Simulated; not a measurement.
Records of electronic-structure calculations.

```
! title: How Pb(100) screens a field
! method: plane-wave DFT, PBE, built-in PAW (and 1 further level or step)
! program: unnamed code
! settings of one run: cutoff 420 eV, 14×14×1 k-mesh, smearing width 0.1 eV, metal Pb, face 100, 7 layers
! cost: 10 runs, 4.3 min in all on 4 threads of Arm Neoverse V2, shared host (the runs of this entry)
! notes: The program’s warnings: xc potential rough in thin density. The atoms are held at bulk positions with the tabulated experimental lattice constant.
! work function: 3.74 eV
! image plane, upper face: 1.73 Å
! induced electrons on the upper face over ε₀E: -1.00
! equivalent conductor thickness p/(ε₀AE): 18.3 Å
! inner field over outer field: -0.00431
CELL_PARAMETERS angstrom
3.50018 0.00000 0.00000
0.00000 3.50018 0.00000
0.00000 0.00000 32.85000
ATOMIC_POSITIONS crystal
Pb 0.00000 0.00000 0.27397
Pb 0.50000 0.50000 0.34932
Pb 0.00000 0.00000 0.42466
Pb 0.50000 0.50000 0.50000
Pb 0.00000 0.00000 0.57534
Pb 0.50000 0.50000 0.65068
Pb 0.00000 0.00000 0.72603
```

[Logs are printed without paths, hosts, clocks, repeated set-up lines and the standing remarks that a program may print on its own settings, such as how far it seeks lower states.]

[Hosts, paths, dates, database ids (printed as entryN), source tags and the programs' standing remarks are cut or masked in the printed files.]

[Maps of the electrostatic potential energy from the program leave out the sawtooth potential of an applied field or a dipole correction, so their vacuum need not be flat; planar profiles and work functions include it.]
